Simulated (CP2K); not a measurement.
# Inner-shell spectrum of 2-cyanopyrrole

Where do the core excitations of 2-cyanopyrrole lie (C K edge), and which settings decide that?

Calculated with CP2K 2026.2; linear-response TDDFT with core-valence separation, all-electron GAPW.

Report form: the programs' logs are mostly left out.

## Step 1: Set-up

Bond lengths: N1–C2 1.160 Å, C2–C3 1.421 Å, C3–C4 1.379 Å, C4–C5 1.417 Å, C5–C6 1.377 Å, C3–N7 1.372 Å, C6–N7 1.372 Å, C4–H8 1.083 Å, C5–H9 1.083 Å, C6–H10 1.082 Å, N7–H11 1.013 Å. Angles: N1–C2–C3 178.6°, C2–C3–C4 128.4°, C2–C3–N7 123.8°, C4–C3–N7 107.8°, C3–C4–C5 107.4°, C3–C4–H8 126.0°, C5–C4–H8 126.6°, C4–C5–C6 107.3°, C4–C5–H9 126.9°, C6–C5–H9 125.8°, C5–C6–N7 108.0°, C5–C6–H10 131.2°, N7–C6–H10 120.8°, C3–N7–C6 109.5°.

## Step 2: Geometry

The start structure is a rough guess, built from the bonding pattern.

The input, run.inp:

```
&GLOBAL
  PROJECT mol
  RUN_TYPE GEO_OPT
  PRINT_LEVEL LOW
  PREFERRED_DIAG_LIBRARY SCALAPACK
&END GLOBAL
&MOTION
  &GEO_OPT
    OPTIMIZER BFGS
    MAX_ITER 60
    MAX_FORCE 6.0E-4
    MAX_DR 6.0E-3
    RMS_DR 3.0E-3
  &END GEO_OPT
&END MOTION
&FORCE_EVAL
  &DFT
    BASIS_SET_FILE_NAME BASIS_MOLOPT_UZH
    POTENTIAL_FILE_NAME POTENTIAL_UZH
    CHARGE 0
    &MGRID
      CUTOFF 320
      REL_CUTOFF 40
    &END MGRID
    &SCF
      EPS_SCF 1.0E-6
      MAX_SCF 60
    &END SCF
    &XC
      &XC_FUNCTIONAL PBE
      &END XC_FUNCTIONAL
    &END XC
  &END DFT
  &SUBSYS
    &CELL
      ABC 13 13 13
      PERIODIC XYZ
    &END CELL
    &TOPOLOGY
      &CENTER_COORDINATES
      &END CENTER_COORDINATES
    &END TOPOLOGY
    &COORD
      N     3.335800   -0.451800    0.326600
      C     2.198300   -0.256900    0.212600
      C     0.798300   -0.053000    0.074600
      C     0.115600    1.137600   -0.064400
      C    -1.263300    0.826400   -0.166700
      C    -1.381800   -0.543400   -0.087300
      N    -0.123300   -1.069100    0.059200
      H     0.558500    2.125900   -0.089900
      H    -2.080800    1.526800   -0.285500
      H    -2.250800   -1.187800   -0.122400
      H     0.093500   -2.054600    0.143300
    &END COORD
    &KIND N
      BASIS_SET TZV2P-MOLOPT-PBE-GTH-q5
      POTENTIAL GTH-PBE-q5
    &END KIND
    &KIND C
      BASIS_SET TZV2P-MOLOPT-PBE-GTH-q4
      POTENTIAL GTH-PBE-q4
    &END KIND
    &KIND H
      BASIS_SET TZV2P-MOLOPT-PBE-GTH-q1
      POTENTIAL GTH-PBE-q1
    &END KIND
  &END SUBSYS
&END FORCE_EVAL
```

Run with:

```
$ OMP_NUM_THREADS=2 cp2k.psmp -i run.inp -o run.out
```

Wall time 4.3 min (2 threads of Arm Neoverse V1, shared host); peak memory 1.2 GiB.

The optimisation converged. Bond lengths (Å): N1–C2 1.169, C2–C3 1.409, C3–C4 1.396, C3–N7 1.388, C4–C5 1.414, C5–C6 1.389, C6–N7 1.370, N–H 1.013, C–H 1.084.

## Step 3: C K edge, PBEh(45%), aug-cc-pVDZ

One atom of each bonding pattern is excited: C2 (bonded to C and N), C3 (bonded to 2 C and N), C4 (bonded to 2 C and H), C5 (bonded to 2 C and H) and C6 (bonded to C, N and H).

The input, run.inp:

```
&GLOBAL
  PROJECT mol
  RUN_TYPE ENERGY
  PRINT_LEVEL LOW
  PREFERRED_DIAG_LIBRARY SCALAPACK
&END GLOBAL
&FORCE_EVAL
  &DFT
    BASIS_SET_FILE_NAME EMSL_BASIS_SETS
    POTENTIAL_FILE_NAME POTENTIAL
    AUTO_BASIS RI_XAS MEDIUM
    CHARGE 0
    &MGRID
      CUTOFF 300
      REL_CUTOFF 50
      NGRIDS 5
    &END MGRID
    &QS
      METHOD GAPW
    &END QS
    &POISSON
      PERIODIC NONE
      PSOLVER WAVELET
    &END POISSON
    &SCF
      SCF_GUESS ATOMIC
      EPS_SCF 1.0E-07
      MAX_SCF 60
    &END SCF
    &XC
      &XC_FUNCTIONAL
        &HYB_GGA_XC_PBEH
          _BETA 0.45
        &END HYB_GGA_XC_PBEH
      &END XC_FUNCTIONAL
      &HF
        FRACTION 0.45
        &MEMORY
          MAX_MEMORY 4800
        &END MEMORY
      &END HF
    &END XC
    &XAS_TDP
      &DONOR_STATES
        DEFINE_EXCITED BY_INDEX
        ATOM_LIST 2 3 4 5 6
        STATE_TYPES 1s 1s 1s 1s 1s
        N_SEARCH 7
        LOCALIZE
      &END DONOR_STATES
      TAMM_DANCOFF T
      N_EXCITED 30
      GRID C 150 200
      &KERNEL
        RI_REGION 3
        &XC_FUNCTIONAL
          &HYB_GGA_XC_PBEH
            _BETA 0.45
          &END HYB_GGA_XC_PBEH
        &END XC_FUNCTIONAL
        &EXACT_EXCHANGE
          FRACTION 0.45
        &END EXACT_EXCHANGE
      &END KERNEL
    &END XAS_TDP
    &LOCALIZE
    &END LOCALIZE
  &END DFT
  &SUBSYS
    &CELL
      ABC 14 14 14
      PERIODIC NONE
    &END CELL
    &TOPOLOGY
      &CENTER_COORDINATES
      &END CENTER_COORDINATES
    &END TOPOLOGY
    &COORD
      N     3.341789   -0.448412    0.312332
      C     2.194815   -0.252581    0.196070
      C     0.810377   -0.026118    0.060290
      C     0.088908    1.162860   -0.057582
      C    -1.279932    0.817901   -0.146480
      C    -1.371312   -0.566615   -0.083077
      N    -0.103625   -1.070228    0.041398
      H     0.525243    2.154823   -0.075677
      H    -2.116016    1.500957   -0.245548
      H    -2.233481   -1.222413   -0.116670
      H     0.143235   -2.050174    0.114943
    &END COORD
    &KIND N
      BASIS_SET aug-cc-pVDZ
      POTENTIAL ALL
    &END KIND
    &KIND C
      BASIS_SET aug-cc-pVDZ
      POTENTIAL ALL
    &END KIND
    &KIND H
      BASIS_SET aug-cc-pVDZ
      POTENTIAL ALL
    &END KIND
  &END SUBSYS
&END FORCE_EVAL
```

Elapsed: 2.1 min, on 2 threads; peak memory 2.4 GiB; 3.7 min of CPU time.

197 basis functions. The leading line of an atom is its first one with 35 % of the strongest within 2.5 eV of its lowest line over the strength cut. The first lines with a strength over 0.0015, states within 0.01 eV together:

```csv
atom,energy (eV),states,"strength, one atom"
C2 (bonded to C and N),282.30,2,0.0930
,286.39,1,0.0191
,287.33,1,0.0054
,287.35,1,0.0052
,288.07,1,0.0015
,288.91,1,0.0016
,289.29,1,0.0029
C3 (bonded to 2 C and N),283.01,1,0.0350
,285.23,1,0.0080
,286.02,1,0.0028
,287.02,1,0.0188
,287.06,1,0.0023
,287.47,1,0.0026
,287.69,1,0.0023
C4 (bonded to 2 C and H),281.63,1,0.0482
,284.59,1,0.0055
,284.65,1,0.0082
,285.13,1,0.0033
,285.42,1,0.0063
,286.04,1,0.0028
,286.13,1,0.0017
C5 (bonded to 2 C and H),282.34,1,0.0497
,283.19,1,0.0043
,284.27,1,0.0083
,284.98,1,0.0030
,285.53,1,0.0026
,285.81,2,0.0050
,286.12,1,0.0016
"C6 (bonded to C, N and H)",282.37,1,0.0521
,285.05,1,0.0121
,285.62,1,0.0041
,285.99,1,0.0042
,286.82,1,0.0035
,286.85,1,0.0039
,286.98,1,0.0022
```

On this uncorrected scale the thresholds (GW2X ionisation energy less its shift, from the run below) lie at C2 287.3, C3 287.9, C4 286.6, C5 286.3 and C6 287.5 eV; lines above them are discretised continuum.

Broadened with Gaussians of full width 0.5 eV, alike atoms added (oscillator strength per eV; rows of zeros left out):

```csv
E (eV),sum,C2,C3,C4
281.00,0.001,0.000,0.000,0.001
281.25,0.019,0.000,0.000,0.019
281.50,0.076,0.000,0.000,0.076
281.75,0.086,0.006,0.000,0.076
282.00,0.133,0.065,0.000,0.019
282.25,0.339,0.169,0.000,0.001
282.50,0.266,0.111,0.004,0.000
282.75,0.086,0.019,0.032,0.000
283.00,0.073,0.001,0.065,0.000
283.25,0.042,0.000,0.034,0.000
283.50,0.007,0.000,0.005,0.000
283.75,0.001,0.000,0.000,0.000
284.00,0.007,0.000,0.000,0.000
284.25,0.021,0.000,0.000,0.005
284.50,0.031,0.000,0.000,0.021
284.75,0.037,0.000,0.001,0.023
285.00,0.049,0.000,0.008,0.013
285.25,0.051,0.001,0.015,0.014
285.50,0.039,0.001,0.007,0.013
285.75,0.035,0.001,0.003,0.007
286.00,0.042,0.008,0.005,0.010
286.25,0.054,0.031,0.003,0.009
286.50,0.049,0.033,0.003,0.004
286.75,0.052,0.010,0.019,0.001
287.00,0.087,0.008,0.041,0.003
287.25,0.084,0.021,0.027,0.013
287.50,0.065,0.016,0.012,0.024
287.75,0.062,0.004,0.012,0.025
288.00,0.073,0.003,0.015,0.025
288.25,0.072,0.004,0.011,0.022
288.50,0.077,0.004,0.014,0.016
288.75,0.097,0.005,0.025,0.022
289.00,0.087,0.007,0.025,0.017
289.25,0.075,0.008,0.025,0.006
289.50,0.068,0.007,0.030,0.005
289.75,0.068,0.006,0.040,0.005
290.00,0.068,0.004,0.043,0.007
```

## Step 4: GW2X correction, C K edge

Changed: GW2X switched on. The orbitals of the earlier run with this functional and basis are copied in, so most of the SCF is skipped.

Edit run.inp of step 3 so:

```diff
@@ -25,3 +25,3 @@
     &SCF
-      SCF_GUESS ATOMIC
+      SCF_GUESS RESTART
       EPS_SCF 1.0E-07
@@ -64,2 +64,4 @@
       &END KERNEL
+      &GW2X
+      &END GW2X
     &END XAS_TDP
```

The job ended after 50 s (2 threads; peak memory 2.5 GiB; 88 s of CPU time).

The closing ENERGY line (-300.565 Ha) differs from the SCF total energy (-302.118 Ha); it is printed after the GW2X step and isn't used here.

Against PBEh(45%) in aug-cc-pVDZ, the leading lines move by +6.37 eV (C2, to 288.67), +5.35 eV (C3, to 288.36), +5.68 eV (C4, to 287.31), +5.79 eV (C5, to 288.13) and +5.61 eV (C6, to 287.98).

```csv
atom,GW2X shift (eV),core ionisation energy (eV),leading line (eV),term value (eV)
C2,6.38,293.72,288.67,5.05
C3,5.36,293.28,288.36,4.92
C4,5.68,292.27,287.31,4.96
C5,5.79,292.11,288.13,3.98
C6,5.61,293.11,287.98,5.13
```

## Step 5: Another functional, C K edge

Changed: functional from PBEh(45%) to PBEh(60%).

Edit run.inp of step 3 so:

```diff
@@ -32,3 +32,3 @@
         &HYB_GGA_XC_PBEH
-          _BETA 0.45
+          _BETA 0.60
         &END HYB_GGA_XC_PBEH
@@ -36,3 +36,3 @@
       &HF
-        FRACTION 0.45
+        FRACTION 0.6
         &MEMORY
@@ -57,3 +57,3 @@
           &HYB_GGA_XC_PBEH
-            _BETA 0.45
+            _BETA 0.60
           &END HYB_GGA_XC_PBEH
@@ -61,3 +61,3 @@
         &EXACT_EXCHANGE
-          FRACTION 0.45
+          FRACTION 0.6
         &END EXACT_EXCHANGE
```

Elapsed: 2.2 min, on 2 threads; peak memory 2.4 GiB; 3.8 min of CPU time.

Against PBEh(45%) in aug-cc-pVDZ, the leading lines move by +3.87 eV (C2, to 286.17), +4.21 eV (C3, to 287.22), +4.06 eV (C4, to 285.69), +4.03 eV (C5, to 286.37) and +3.98 eV (C6, to 286.35); the strength of C2's goes from 0.0930 to 0.0598. The next line of C2 over the strength cut lies 0.16 eV higher, against 4.09.

## Step 6: Another basis, C K edge

Changed: basis from aug-cc-pVDZ to 6-31G*.

Edit run.inp of step 3 so:

```diff
@@ -91,3 +91,3 @@
     &KIND N
-      BASIS_SET aug-cc-pVDZ
+      BASIS_SET 6-31G*
       POTENTIAL ALL
@@ -95,3 +95,3 @@
     &KIND C
-      BASIS_SET aug-cc-pVDZ
+      BASIS_SET 6-31G*
       POTENTIAL ALL
@@ -99,3 +99,3 @@
     &KIND H
-      BASIS_SET aug-cc-pVDZ
+      BASIS_SET 6-31G*
       POTENTIAL ALL
```

The job ended after 66 s (2 threads; peak memory 1.5 GiB; 1.7 min of CPU time).

Against PBEh(45%) in aug-cc-pVDZ, the leading lines move by +0.03 eV (C2, to 282.33), +0.06 eV (C3, to 283.07), 0.00 eV (C4, to 281.63), +0.08 eV (C5, to 282.42) and +0.02 eV (C6, to 282.39); the strength of C2's goes from 0.0930 to 0.0513. The next line of C2 over the strength cut lies 0.05 eV higher, against 4.09.

```csv
atom,energy (eV),states,"strength, one atom"
C2 (bonded to C and N),282.33,1,0.0513
,282.38,1,0.0407
,286.70,1,0.0210
,287.21,1,0.0038
C3 (bonded to 2 C and N),283.07,1,0.0337
,285.25,1,0.0081
,287.39,1,0.0150
,287.80,1,0.0301
C4 (bonded to 2 C and H),281.63,1,0.0474
,284.83,1,0.0056
,285.21,1,0.0072
,285.97,1,0.0200
C5 (bonded to 2 C and H),282.42,1,0.0490
,283.25,1,0.0044
,285.42,1,0.0110
,285.90,1,0.0159
"C6 (bonded to C, N and H)",282.39,1,0.0514
,285.82,1,0.0042
,286.18,1,0.0261
,286.62,1,0.0099
```

## Step 7: Full TDDFT, C K edge

Changed: the Tamm–Dancoff approximation dropped. The orbitals of the earlier run with this functional and basis are copied in, so most of the SCF is skipped.

Edit run.inp of step 3 so:

```diff
@@ -25,3 +25,3 @@
     &SCF
-      SCF_GUESS ATOMIC
+      SCF_GUESS RESTART
       EPS_SCF 1.0E-07
@@ -50,3 +50,3 @@
       &END DONOR_STATES
-      TAMM_DANCOFF T
+      TAMM_DANCOFF F
       N_EXCITED 30
```

The job ended after 46 s (2 threads; peak memory 2.3 GiB).

Against PBEh(45%) in aug-cc-pVDZ, the leading lines move by -0.01 eV (C2, to 282.29), 0.00 eV (C3, to 283.01), 0.00 eV (C4, to 281.63), 0.00 eV (C5, to 282.34) and 0.00 eV (C6, to 282.37).

## Step 8: A changed run, C K edge

In this try the input is made faulty on purpose, to show what that does.

Edit run.inp of step 3 so:

```diff
@@ -13,3 +13,3 @@
     &MGRID
-      CUTOFF 300
+      CUTOFF 60
       REL_CUTOFF 50
```

Run time: 72 s. Hardware: 2 threads; peak memory 1.5 GiB; 2.2 min of CPU time.

The input has a fault: the plane-wave cutoff is far too low. Against PBEh(45%) in aug-cc-pVDZ, the leading lines move by -3.87 eV (C2, to 278.43), -1.46 eV (C3, to 281.55), -5.64 eV (C4, to 275.99), +2.68 eV (C5, to 285.02) and +1.24 eV (C6, to 283.61); the strength of C2's goes from 0.0930 to 0.0522. The next line of C2 over the strength cut lies 0.16 eV higher, against 4.09.

```csv
atom,energy (eV),states,"strength, one atom"
C2 (bonded to C and N),278.43,1,0.0522
,278.59,1,0.0389
,282.70,1,0.0160
,283.48,1,0.0026
C3 (bonded to 2 C and N),281.55,1,0.0347
,283.65,1,0.0091
,284.48,1,0.0033
,285.52,1,0.0026
C4 (bonded to 2 C and H),275.99,1,0.0480
,278.70,1,0.0059
,278.92,1,0.0067
,279.30,1,0.0032
C5 (bonded to 2 C and H),285.02,1,0.0494
,286.07,1,0.0040
,286.94,1,0.0092
,287.66,1,0.0031
"C6 (bonded to C, N and H)",283.61,1,0.0519
,286.21,1,0.0107
,286.81,1,0.0039
,287.09,1,0.0043
```

## Step 9: The C K edge level by level

```csv
level,exact exchange (%),C2 (eV),C3 (eV),C4 (eV),C5 (eV),C6 (eV)
PBEh(45%),45,282.30,283.01,281.63,282.34,282.37
PBEh(60%),60,286.17,287.22,285.69,286.37,286.35
PBEh(45%) + GW2X,45,288.67,288.36,287.31,288.13,287.98
```

Leading lines.

## Step 10: Summary of results

```
C 1s ionisation energy, PBEh(45%) + GW2X  : C2 293.72, C3 293.28, C4 292.27, C5 292.11 and C6 293.11 eV
C K edge, leading lines, PBEh(45%) + GW2X : C2 288.67 eV, C3 288.36 eV, C4 287.31 eV, C5 288.13 eV and C6 287.98 eV
```

What this shows: At the C K edge the leading line of C2 moves from 282.3 eV (PBEh(45%)) to 286.2 eV (PBEh(60%)); with GW2X it lies at 288.7 eV (PBEh(45%)). At PBEh(45%) + GW2X the leading lines run from C4 (bonded to 2 C and H) to C2 (bonded to C and N) over 1.36 eV. Lines are vertical, at one geometry, with no vibrational structure. GW2X ionisation energies and lines can be off by 1 to 2 eV either way, and a good line position may hide errors that cancel. These values hold no scalar relativity, about 0.1 eV for C 1s. Rydberg lines, and the discretised continuum above threshold, depend on the basis and the box.

[Logs are printed without paths, hosts, clocks, repeated set-up lines and the standing remarks that a program may print on its own settings, such as how far it seeks lower states.]

[Hosts, paths, dates, database ids (printed as entryN), source tags and the programs' standing remarks are cut or masked in the printed files.]
